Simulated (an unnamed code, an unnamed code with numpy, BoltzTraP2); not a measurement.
# LiTlCl2 (invented, alpha-NaFeO2 type): |S| of electrons against n = N_ionised, fitted and tested on a withheld row

System: LiTlCl2 (invented, alpha-NaFeO2 type), 1 Li, 1 Tl and 2 Cl in the cell, space group R-3m. Cell as run: a = 7.432, b = 7.432, c = 7.432 Å, angles 30.1, 30.1, 30.1°, 4 atoms. From the study “What limits the mobility in LiTlCl2 (invented, alpha-NaFeO2 type)”.

Method: DFT PBEsol, scalar-relativistic, plane waves, PAW (unnamed code). Settings shared by all rows: cutoff 420 eV. The relaxation-time mobilities include in-scattering, computed again from the inputs after a first pass without it. The continuum model cannot tell whether a carrier traps itself on a few atoms, as holes do in many halides and oxides. Two models stand side by side: the polaron model dresses the carrier and counts polar modes alone, while the relaxation-time model keeps the bare mass and adds acoustic and impurity scattering, so their mobilities need not agree. Hellwarth's formula also reads low where kT is well under the phonon energy, by about 3kT/2ħω. These are closed-form models on parabolic, isotropic bands, good for trends.

Parabolic valleys; elastic rates added, polar scattering with in-scattering (Rode's ladder).

The table, with one value held back:

| n = N_ionised (cm⁻³) | \|S\| of electrons (μV/K) |
| --- | --- |
| 1.000e15 | 1051 |
| 1.000e16 | 853 |
| 1.000e17 | 655 |
| 1.000e18 | 460 |
| 1.000e19 | ? |
| 1.000e20 | 117 |

Fit the rows given and predict the |S| of electrons at n = N_ionised = 1.000e19 cm⁻³.

**Law.** For a non-degenerate semiconductor the Seebeck coefficient moves by (k/e) ln 10 = 198 μV/K for each decade of carriers, a straight line in log10 n. Only rows with |S| over 200 μV/K (a picked bound, near the onset of degeneracy) and past any maximum of |S| are used. In symbols, S = c0 + c1 log10 n, with |S| of electrons in μV/K.

**Fit.** Least squares on 4 rows: the means are 16.5 for log10 n and 754.75 for the value; the sums about the means are Sxx = 5 and Sxy = -985.5. So c1 = Sxy/Sxx = -197.1 and c0 = 754.75 − c1 × 16.5 = 4006.9.

| n = N_ionised (cm⁻³) | log10 n | computed | fit | computed − fit |
| --- | --- | --- | --- | --- |
| 1.000e15 | 15 | 1051 | 1050.4 | 0.6 |
| 1.000e16 | 16 | 853 | 853.3 | -0.3 |
| 1.000e17 | 17 | 655 | 656.2 | -1.2 |
| 1.000e18 | 18 | 460 | 459.1 | 0.9 |

The slope is -197 μV/K a decade, 99 % of the non-degenerate 198.

**Prediction.** At n = N_ionised = 1.000e19 cm⁻³, log10 n = 19, so the law predicts 262.0 μV/K. The computed value is 273 μV/K, 11.0 above the prediction (4.2 % of it). The row lies beyond the fitted rows, so this is an extrapolation. The miss is 13 times the rms residual of the fit, 0.8.

So the prediction fails: the law follows the fitted rows but not this one.

Measured cost of this study's runs, whether or not they are used above (PBEsol, LiTlCl2, 4 atoms), all on 2 threads of Intel Xeon Platinum 8375C at 2.90GHz (Ice Lake), shared host:

| program | run | k-mesh | cutoff | dense mesh | runs | wall time |
| --- | --- | --- | --- | --- | --- | --- |
| unnamed code | SCF | 6×6×6 | 420 eV | – | 2 | 1.6 to 3 s each |
| unnamed code | cell relaxation | 6×6×6 | 420 eV | – | 1 | 11 s |
| unnamed code | cell relaxation | 9×9×9 | 420 eV | – | 2 | 11 to 13 s each |
| unnamed code | SCF, dense-mesh levels and bands, from a saved state | 9×9×9 | 420 eV | 18×18×18 | 1 | 19 s |
| unnamed code | SCF and states at listed k-points, from a saved state | 9×9×9 | 420 eV | – | 3 | 4 to 7.5 s each |
| BoltzTraP2 | BoltzTraP2 interpolation and integration | – | – | 18×18×18 | 1 | 11 s |
| unnamed code | relaxation of atoms and states at listed k-points | 6×6×6 | 420 eV | – | 6 | 5.9 to 11 s each |
| unnamed code | relaxation of atoms | 6×6×6 | 420 eV | – | 1 | 4.8 s |
| unnamed code | DFPT phonons | 9×9×9 | 420 eV | – | 1 | 5 min |

[Hosts, paths, dates, database ids (printed as entryN), source tags and the programs' standing remarks are cut or masked in the printed files.]
